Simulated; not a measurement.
# Simulated STM of Pb(111)-(√3×√3)R30°-O, hcp site

What would an STM show on Pb(111)-(√3×√3)R30°-O, hcp site at several biases?

Calculated with an electronic-structure code; plane-wave DFT, PBE, built-in PAW, in the first sound run; inputs show where later runs differ.

## Step 1: The starting structure

The cell holds 13 atoms: 12 Pb and 1 O. Cell: a = 6.062 Å, b = 6.062 Å, c = 26.342 Å, α = 90.0°, β = 90.0°, γ = 60.0°. Vacuum lies along c.

## Step 2: Relaxation

The structure is relaxed first, because levels and dipoles at a surface follow the positions of the outer atoms.

Contents of input.yaml:

```yaml
crystal:
  lattice:
    - [6.0624871134, 0.0, 0.0]
    - [3.0312435567, 5.2502678503, 0.0]
    - [0.0, 0.0, 26.3420433246]
  atoms:
    - { symbol: Pb, position: [0.0, 0.0, 0.3226780814] }
    - { symbol: Pb, position: [0.33333333, 0.33333333, 0.3226780814] }
    - { symbol: Pb, position: [0.66666667, 0.66666667, 0.3226780814] }
    - { symbol: Pb, position: [0.0, 0.66666667, 0.431169431] }
    - { symbol: Pb, position: [0.33333333, 0.0, 0.431169431] }
    - { symbol: Pb, position: [0.66666667, 0.33333333, 0.431169431] }
    - { symbol: Pb, position: [0.0, 0.33333333, 0.5396607807] }
    - { symbol: Pb, position: [0.33333333, 0.66666667, 0.5396607807] }
    - { symbol: Pb, position: [0.66666667, 0.0, 0.5396607807] }
    - { symbol: Pb, position: [0.0, 0.0, 0.6481521303] }
    - { symbol: Pb, position: [0.33333333, 0.33333333, 0.6481521303] }
    - { symbol: Pb, position: [0.66666667, 0.66666667, 0.6481521303] }
    - { symbol: O, position: [0.6666666667, 1.0, 0.6773219186] }
kpoints:
  mp_grid: { grid: [5, 5, 1] }
hamiltonian:
  xc: pbe
scf:
  occupations: { method: fermi_dirac, width: 0.1 }
  convergence: { dr2_threshold: 1.0e-08 }
efield:
  axis: 3
  dipole_correction: true
  ramp_position: 0.97
  ramp_width: 0.06
relax:
  f_tol: 0.015
  max_steps: 90
  constraints: [{ sites: [0, 1, 2, 3, 4, 5] }]
output:
  write_potential: true
  write_density: true
  volumetric_format: npy
```

The run is started by

```bash
$ dft run input.yaml --threads 4 --pin off --max-ram 6144MiB --backend cpu --events-out ev --progress --plain --runs-dir out
```

Numbers of over 12 decimals in the logs are rounded to 6 here.

The log of the run:

```text
Engine: dft, aarch64-unknown-linux-gnu
Pseudopotentials: kind: paw
Pseudopotential: Pb, paw, valence charge 14, recommended cutoff 420 eV (normal), Pb.paw
Pseudopotential: O, paw, valence charge 6, recommended cutoff 420 eV (normal), O.paw
Functional definition: PBE
  parameter kappa = 0.804
  parameter beta = 0.066725
  exchange = pbe_x(kappa = kappa, mu = beta*pi^2/3)
  correlation = pbe_c(beta = beta)
Crystal: 13 atoms, lattice volume = 838.459 Å³
Basis set: ecut = 420 eV, 16415 PW (Γ), exchange–correlation on 90×90×360 points (8 copies of the dense FFT grid, shifted against one another)
Bands: 105, of which v1, the nominal top of the filled ones, is band 87 counted from 1 (86 counted from 0)
Symmetry: 6 space group operations
Space group: P31m (ITA 157), of the structure as read, at distance tolerance 9.4e-5 Å
k-points: 5 of 25 (time reversal used)
Non-local potential: Pb, projectors of the file, l = 0: 2, l = 1: 2, l = 2: 2, l = 3: 2
Non-local potential: O, projectors of the file, l = 0: 2, l = 1: 2, l = 2: 1
PAW form: soft (Blöchl's): semilocal exchange-correlation on the pseudo side does not see the compensation charge
PAW one-centre angular grid: Pb, 590 points (default); XC on 64 Gauss nodes
PAW one-centre angular grid: O, 110 points (default); XC on 64 Gauss nodes
Initial density: superposition of atomic densities (neutral atoms: chi_scale 0, normalization atom), corrected by the library's trained network
Initial wavefunctions: pseudopotential atomic-orbital guess
Functional: x = pbe(κ = 0.804, μ = 0.219515), c = pbe(β = 0.066725)
SCF iter   1: F=—  HF=-143441.881084 eV  |F-HF|=—  |Δ(HF+E_count)|=         —  Δρ=2.23e-3  dr2=2.31e0  ethr=1.77e-3  p=0.018 e·Å  D=3.98e-3 V/Å  ΔV_dip=-0.10 eV  dr2_dipole=1.39e0  V_vac-E_F(+/−)=3.72/3.82 eV  ⟨swp⟩=9.0  Hψ=2587  notcnv=0  defer=4
efield: sawtooth ramp at fractional position 0.9700 (set: `efield.ramp_position`, or a place that a band, a saddle search or an elastic batch's reference lends), width 0.0600; the density the first Hamiltonian is built on has a dipole p = 0.018 e·Å; the dipole correction subtracts the counter field D = 3.98e-3 V/Å, which shifts the + side's vacuum level by -0.10 eV against the − side's; the planar-averaged density in the ramp window peaks in size at 2.3e-5 e/Å³
preconditioner: auto → LDOS  [metal: Δε(μ)=0.139 eV  Ē_g=15.601 eV  σ=0.100 eV  W_gap=0.30  n_scr=124 (ndim 8)  ℏωp=16.9 eV  f_vac=0.519  D(μ)=6.84/eV (n_scr^D=16)  β→1.0]
SCF iter   2: F=—  HF=-143441.816365 eV  |F-HF|=—  |Δ(HF+E_count)|=   6.47e-2  Δρ=7.75e-4  dr2=9.04e-3  ethr=1.33e-3  p=-0.057 e·Å  D=-1.23e-2 V/Å  ΔV_dip=0.32 eV  dr2_dipole=2.57e-3  V_vac-E_F(+/−)=4.03/3.71 eV  ⟨swp⟩=2.4  Hψ=631  notcnv=0  defer=7
SCF iter   3: F=—  HF=-143441.816392 eV  |F-HF|=—  |Δ(HF+E_count)|=   2.68e-5  Δρ=5.45e-4  dr2=7.19e-3  ethr=5.20e-6  p=-0.037 e·Å  D=-8.01e-3 V/Å  ΔV_dip=0.21 eV  dr2_dipole=2.66e-3  V_vac-E_F(+/−)=3.97/3.76 eV  ⟨swp⟩=2.4  Hψ=1007  notcnv=0  defer=7
SCF iter   4: F=—  HF=-143441.815256 eV  |F-HF|=—  |Δ(HF+E_count)|=   1.14e-3  Δρ=1.51e-4  dr2=1.17e-3  ethr=4.13e-6  p=-0.038 e·Å  D=-8.11e-3 V/Å  ΔV_dip=0.21 eV  dr2_dipole=6.41e-4  V_vac-E_F(+/−)=3.98/3.76 eV  ⟨swp⟩=2.8  Hψ=1005  notcnv=0  defer=7
SCF iter   5: F=—  HF=-143441.815191 eV  |F-HF|=—  |Δ(HF+E_count)|=   6.48e-5  Δρ=4.15e-5  dr2=6.14e-5  ethr=6.72e-7  p=-0.039 e·Å  D=-8.36e-3 V/Å  ΔV_dip=0.22 eV  dr2_dipole=2.43e-5  V_vac-E_F(+/−)=3.98/3.76 eV  ⟨swp⟩=1.0  Hψ=518  notcnv=0  defer=7
SCF iter   6: F=—  HF=-143441.815189 eV  |F-HF|=—  |Δ(HF+E_count)|=   2.09e-6  Δρ=8.44e-6  dr2=1.17e-6  ethr=3.53e-8  p=-0.039 e·Å  D=-8.42e-3 V/Å  ΔV_dip=0.22 eV  dr2_dipole=3.70e-7  V_vac-E_F(+/−)=3.99/3.76 eV  ⟨swp⟩=2.2  Hψ=956  notcnv=0  defer=7
SCF iter   7: F=—  HF=-143441.815306 eV  |F-HF|=—  |Δ(HF+E_count)|=   1.17e-4  Δρ=2.14e-6  dr2=7.07e-8  ethr=6.70e-10  p=-0.039 e·Å  D=-8.42e-3 V/Å  ΔV_dip=0.22 eV  dr2_dipole=5.00e-10  V_vac-E_F(+/−)=3.99/3.76 eV  ⟨swp⟩=2.2  Hψ=976  notcnv=0  defer=7
SCF iter   8: F=-143441.815306 eV  HF=-143441.815306 eV  |F-HF|=1.17e-8  |Δ(HF+E_count)|=   5.24e-8  Δρ=7.02e-7  dr2=6.57e-9  ethr=5.75e-12  p=-0.039 e·Å  D=-8.42e-3 V/Å  ΔV_dip=0.22 eV  dr2_dipole=2.98e-10  V_vac-E_F(+/−)=3.99/3.76 eV  ⟨swp⟩=11.2  Hψ=4020  notcnv=0
SCF 1 converged in 8 iterations: F = -143441.815306 eV  dr2 = 6.57e-9
  greatest PAW one-centre occupation: 0.980 electrons in one spin orbital (limit 2), on the Pb atom at site 10 (counted from 0), in its partial waves of l = 2
relax step   1: F+E_penalty+E_count = -143441.81530581 eV  Δ(F+E_penalty+E_count) = +0.000e0 eV  max|allowed force component| = 1.513e0 eV/Å  Δτ_max = 0.0000 Å  (8 SCF iters, accepted)
Initial density: handed on by an earlier stage of this run
Initial wavefunctions: those handed on with the density
iter 1 solved again at ethr=1.60e-4 eV; its pass at ethr=3.10e-3 eV (dr2=2.79e-1 eV) is discarded
SCF iter   1: F=—  HF=-143442.150486 eV  |F-HF|=—  |Δ(HF+E_count)|=         —  Δρ=4.05e-3  dr2=2.90e-1  ethr=1.60e-4  p=-0.039 e·Å  D=-8.42e-3 V/Å  ΔV_dip=0.22 eV  dr2_dipole=9.42e-2  V_vac-E_F(+/−)=4.01/3.79 eV  ⟨swp⟩=1.8  Hψ=2338  notcnv=0  defer=4
efield: sawtooth ramp at fractional position 0.9700 (set: `efield.ramp_position`, or a place that a band, a saddle search or an elastic batch's reference lends), width 0.0600; the density the first Hamiltonian is built on has a dipole p = -0.039 e·Å; the dipole correction subtracts the counter field D = -8.42e-3 V/Å, which shifts the + side's vacuum level by +0.22 eV against the − side's; the planar-averaged density in the ramp window peaks in size at 3.1e-7 e/Å³
preconditioner: auto → LDOS  [metal: Δε(μ)=0.134 eV  Ē_g=15.518 eV  σ=0.100 eV  W_gap=0.31  n_scr=124 (ndim 8)  ℏωp=16.9 eV  f_vac=0.514  D(μ)=6.25/eV (n_scr^D=8)  β→1.0]
SCF iter   2: F=—  HF=-143442.120458 eV  |F-HF|=—  |Δ(HF+E_count)|=   3.00e-2  Δρ=1.97e-3  dr2=5.82e-2  ethr=1.60e-4  p=-0.101 e·Å  D=-2.19e-2 V/Å  ΔV_dip=0.58 eV  dr2_dipole=2.97e-3  V_vac-E_F(+/−)=4.32/3.75 eV  ⟨swp⟩=2.2  Hψ=1039  notcnv=0  defer=4
SCF iter   3: F=—  HF=-143442.109331 eV  |F-HF|=—  |Δ(HF+E_count)|=   1.11e-2  Δρ=6.54e-4  dr2=7.49e-3  ethr=3.34e-5  p=-0.077 e·Å  D=-1.66e-2 V/Å  ΔV_dip=0.44 eV  dr2_dipole=5.31e-4  V_vac-E_F(+/−)=4.19/3.75 eV  ⟨swp⟩=2.0  Hψ=1011  notcnv=0  defer=4
SCF iter   4: F=—  HF=-143442.107742 eV  |F-HF|=—  |Δ(HF+E_count)|=   1.59e-3  Δρ=1.08e-4  dr2=2.25e-4  ethr=4.30e-6  p=-0.079 e·Å  D=-1.71e-2 V/Å  ΔV_dip=0.45 eV  dr2_dipole=4.79e-5  V_vac-E_F(+/−)=4.20/3.75 eV  ⟨swp⟩=2.0  Hψ=953  notcnv=0  defer=4
[...]
SCF 3 converged in 8 iterations: F = -143442.116861 eV  dr2 = 6.46e-10
relax step   3: F+E_penalty+E_count = -143442.11686095 eV  Δ(F+E_penalty+E_count) = -8.973e-3 eV  max|allowed force component| = 7.689e-2 eV/Å  Δτ_max = 0.0525 Å  (8 SCF iters, accepted)
[...]
relax step   4: F+E_penalty+E_count = -143442.12489965 eV  Δ(F+E_penalty+E_count) = -8.039e-3 eV  max|allowed force component| = 5.638e-2 eV/Å  Δτ_max = 0.1098 Å  (8 SCF iters, accepted)
[...]
relax step   5: F+E_penalty+E_count = -143442.12806286 eV  Δ(F+E_penalty+E_count) = -3.163e-3 eV  max|allowed force component| = 1.357e-1 eV/Å  Δτ_max = 0.1996 Å  (9 SCF iters, accepted)
[...]
relax step   6: F+E_penalty+E_count = -143442.13301084 eV  Δ(F+E_penalty+E_count) = -4.948e-3 eV  max|allowed force component| = 1.355e-2 eV/Å  Δτ_max = 0.0517 Å  (7 SCF iters, accepted)
SCF iter   1: F=—  HF=-143442.133275 eV  |F-HF|=—  |Δ(HF+E_count)|=         —  Δρ=3.55e-4  dr2=8.77e-4  ethr=3.26e-6  p=-0.126 e·Å  D=-2.72e-2 V/Å  ΔV_dip=0.72 eV  dr2_dipole=4.26e-5  V_vac-E_F(+/−)=4.45/3.73 eV  ⟨swp⟩=3.4  Hψ=1301  notcnv=0  defer=7
efield: sawtooth ramp at fractional position 0.9700 (set: `efield.ramp_position`, or a place that a band, a saddle search or an elastic batch's reference lends), width 0.0600; the density the first Hamiltonian is built on has a dipole p = -0.126 e·Å; the dipole correction subtracts the counter field D = -2.72e-2 V/Å, which shifts the + side's vacuum level by +0.72 eV against the − side's; the planar-averaged density in the ramp window peaks in size at 3.8e-7 e/Å³
preconditioner: auto → LDOS  [metal: Δε(μ)=0.111 eV  Ē_g=15.529 eV  σ=0.100 eV  W_gap=0.26  n_scr=124 (ndim 8)  ℏωp=16.9 eV  f_vac=0.511  D(μ)=6.31/eV (n_scr^D=8)  β→1.0]
SCF iter   2: F=—  HF=-143442.133155 eV  |F-HF|=—  |Δ(HF+E_count)|=   1.20e-4  Δρ=1.12e-4  dr2=1.79e-4  ethr=5.04e-7  p=-0.125 e·Å  D=-2.69e-2 V/Å  ΔV_dip=0.71 eV  dr2_dipole=9.66e-9  V_vac-E_F(+/−)=4.44/3.74 eV  ⟨swp⟩=2.0  Hψ=1043  notcnv=0  defer=7
SCF iter   3: F=—  HF=-143442.133126 eV  |F-HF|=—  |Δ(HF+E_count)|=   2.96e-5  Δρ=4.94e-5  dr2=3.31e-5  ethr=1.03e-7  p=-0.126 e·Å  D=-2.71e-2 V/Å  ΔV_dip=0.71 eV  dr2_dipole=3.62e-7  V_vac-E_F(+/−)=4.45/3.73 eV  ⟨swp⟩=2.0  Hψ=964  notcnv=0  defer=7
SCF iter   4: F=—  HF=-143442.133107 eV  |F-HF|=—  |Δ(HF+E_count)|=   1.86e-5  Δρ=9.01e-6  dr2=8.60e-7  ethr=1.90e-8  p=-0.126 e·Å  D=-2.71e-2 V/Å  ΔV_dip=0.71 eV  dr2_dipole=5.88e-8  V_vac-E_F(+/−)=4.45/3.74 eV  ⟨swp⟩=2.0  Hψ=957  notcnv=0  defer=7
SCF iter   5: F=—  HF=-143442.133216 eV  |F-HF|=—  |Δ(HF+E_count)|=   1.09e-4  Δρ=2.93e-6  dr2=1.20e-7  ethr=4.94e-10  p=-0.126 e·Å  D=-2.71e-2 V/Å  ΔV_dip=0.71 eV  dr2_dipole=4.59e-9  V_vac-E_F(+/−)=4.45/3.74 eV  ⟨swp⟩=2.6  Hψ=972  notcnv=0  defer=7
SCF iter   6: F=-143442.133217 eV  HF=-143442.133217 eV  |F-HF|=5.65e-9  |Δ(HF+E_count)|=   6.05e-8  Δρ=9.07e-7  dr2=7.40e-9  ethr=5.75e-12  p=-0.126 e·Å  D=-2.71e-2 V/Å  ΔV_dip=0.71 eV  dr2_dipole=2.21e-10  V_vac-E_F(+/−)=4.45/3.74 eV  ⟨swp⟩=8.4  Hψ=4017  notcnv=0
SCF 7 converged in 6 iterations: F = -143442.133217 eV  dr2 = 7.40e-9
relax step   7: F+E_penalty+E_count = -143442.13321656 eV  Δ(F+E_penalty+E_count) = -2.057e-4 eV  max|allowed force component| = 3.676e-3 eV/Å  Δτ_max = 0.0163 Å  (6 SCF iters, accepted)
NSCF: frozen V_eff on 5 k-points
the band table was solved once a step of the walk had ended and its energy, with any forces and stress, was formed, with the checks that follow a solve (2517 applications of the Hamiltonian). They found nothing against the state; the energy, forces and stress were not computed again (output.eigenvalues in the input reference)
WARN: The output density's exchange-correlation potential varies sharply where the density is thin. Do not read a vacuum level from v_tot or v_xc, or from such a field of the output density. On a cell that repeats whose density bears no net charge and no dipole along the vacuum's axis use v_es (v_loc + v_h of the components); under efield.dipole_correction with no amplitude use v_es + v_field, which holds any externa [...]
SCF converged after 6 iterations
Free energy (F): -143442.133217 eV
Harris-Foulkes:  -143442.133217 eV  (|F-HF|=5.65e-9)
Internal energy: -143441.922335 eV  (E = F + TS)
E sigma→0 (E₀):  -143442.027776 eV
Entropy (-TS):   -0.210881 eV (-16.222 meV/atom)
Fermi energy:    2.542250 eV
Dipole field:    D = -0.027142 V/Å  (p = -0.125765 e·Å, saw-weighted, corrected)
Work function:   Φ+ = 4.4500 eV   Φ− = 3.7351 eV
Levels:          The Fermi level and band energies are counted from a zero that moves with the ramp; work functions are not
--- Per-component energies (eV) ---
  E_band       = -1880.647507
  E_kinetic    = 3634.425829
  E_local      = -128963.554725  (includes V_loc(G=0)·N_el)
  E_nonlocal   = 4243.882880
  E_hartree    = 62467.804961
  E_xc         = -2718.631388
  E_vxc        = -1677.843999  (∫ρ·V_xc dr)
  E_paw        = -125024.775917  (= ΣΔE_a)
  E_vpaw       = -4052.577006  (= ΣTr[D̂ρ^β])
  E_aug_tail   = 0.002914  (compensation charges beyond the density's cutoff)
  E_efield     = 0.001707  (sawtooth field / dipole correction)
  E_vefield    = -0.596583  (∫n·V_field dr)
  E_ewald      = 42918.921403
  E_smearing   = -0.210881  (= −TS)
  E_closure    = 0.000000  (closes the sum)
  Σ components = -143442.133217   (vs F -143442.133217, Δ=0.00e0)
--- Forces (eV/Å), atoms counted from 1 ---
  atom   1  Pb     0.03985777     0.00000000     0.11511465
  atom   2  Pb    -0.01992888     0.03451784     0.11511465
  atom   3  Pb    -0.01992888    -0.03451784     0.11511465
  atom   4  Pb     0.02810374    -0.04867710    -0.11474353
  atom   5  Pb    -0.05620747    -0.00000000    -0.11474353
  atom   6  Pb     0.02810374     0.04867710    -0.11474353
  atom   7  Pb     0.00000000     0.00000000    -0.00140733
  atom   8  Pb     0.00000000    -0.00000000    -0.00140733
  atom   9  Pb    -0.00000000    -0.00000000    -0.00367641
  atom  10  Pb     0.00247608     0.00000000     0.00083715
  atom  11  Pb    -0.00123804     0.00214434     0.00083715
  atom  12  Pb    -0.00123804    -0.00214434     0.00083715
  atom  13  O     -0.00000000    -0.00000000     0.00284515
  max |Σ_I F_I| component: 2.11e-5 eV/Å
--- Band table (eV; the first three rows and the last of 5) ---
  k-point 0: bands = [... 83 lower, 1.0452, 1.2016, 1.3951, 1.3951, 1.7823, 1.7823, 1.9058, 2.1314, ... 14 higher]
  k-point 1: bands = [... 83 lower, 1.4080, 1.6000, 1.7003, 1.9781, 2.4245, 2.7109, 2.8394, 3.2519, ... 14 higher]
  k-point 2: bands = [... 83 lower, 1.8836, 2.0242, 2.3355, 2.8257, 3.2889, 3.3992, 3.6191, 3.7809, ... 14 higher]
  k-point 4: bands = [... 83 lower, 1.8675, 1.8743, 2.2038, 2.5651, 2.7161, 2.7374, 3.2222, 3.5072, ... 14 higher]
--- Relaxed structure (7 steps of the walk, 7 accepted, 0 SCFs on fresh bases) ---
  F+E_penalty+E_count = -143442.13321656 eV   max|allowed force component| = 3.676e-3 eV/Å
  atoms:
    - { symbol: Pb, position: [-1.6666667277056908e-9, 0.0, 0.3226780814] }
    - { symbol: Pb, position: [0.333333, 0.333333, 0.3226780814] }
    - { symbol: Pb, position: [0.666667, 0.666667, 0.3226780814] }
    - { symbol: Pb, position: [-1.1102230246251565e-16, 0.666667, 0.431169431] }
    - { symbol: Pb, position: [0.333333, 0.0, 0.431169431] }
    - { symbol: Pb, position: [0.666667, 0.333333, 0.431169431] }
    - { symbol: Pb, position: [-5.551115123125783e-17, 0.333333, 0.540686] }
    - { symbol: Pb, position: [0.333333, 0.666667, 0.540686] }
    - { symbol: Pb, position: [0.666667, 0, 0.547673] }
    - { symbol: Pb, position: [0.00613071, 0, 0.655345] }
    - { symbol: Pb, position: [0.327203, 0.339464, 0.655345] }
    - { symbol: Pb, position: [0.666667, 0.660536, 0.655345] }
    - { symbol: O, position: [0.666667, 1.0, 0.694682] }
```

It took 81 s on 4 threads of Arm Neoverse V2, shared host; peak memory 2 GiB.

Step by step:

```
step  energy less that of the first step (eV)  largest force component (eV/Å)
   1                                   0.0000                          1.5131
   2                                  -0.2926                          0.1589
   3                                  -0.3016                          0.0769
   4                                  -0.3096                          0.0564
   5                                  -0.3128                          0.1357
   6                                  -0.3177                          0.0135
   7                                  -0.3179                          0.0037
```

Forces are held to the 6 operations that the run works with; a distortion that breaks them can't arise in this run.

The atoms that moved most (Å):

```
atom      dx      dy     dz  length
 O13   0.000   0.000  0.457   0.457
 Pb9   0.000   0.000  0.211   0.211
Pb12  -0.019  -0.032  0.189   0.193
Pb11  -0.019   0.032  0.189   0.193
Pb10   0.037   0.000  0.189   0.193
 Pb7   0.000   0.000  0.027   0.027
 Pb8   0.000   0.000  0.027   0.027
```

This step gave:

* energy at zero smearing: -143442.0278 eV
* work function, upper face: 4.450 eV
* work function, lower face: 3.735 eV
* dipole along the normal: -0.1258 e·Å
* step between the vacuum levels: 0.7150 eV

The relaxation took 7 steps and lowered the energy by 0.32 eV; the largest force on the free atoms ends at 0.0037 eV/Å.

The work function of the upper face is 4.45 eV.

(Part 1 of 4 ends here.)

[Logs are printed without paths, hosts, clocks, repeated set-up lines and the standing remarks that a program may print on its own settings, such as how far it seeks lower states.]

[Hosts, paths, dates, database ids (printed as entryN), source tags and the programs' standing remarks are cut or masked in the printed files.]
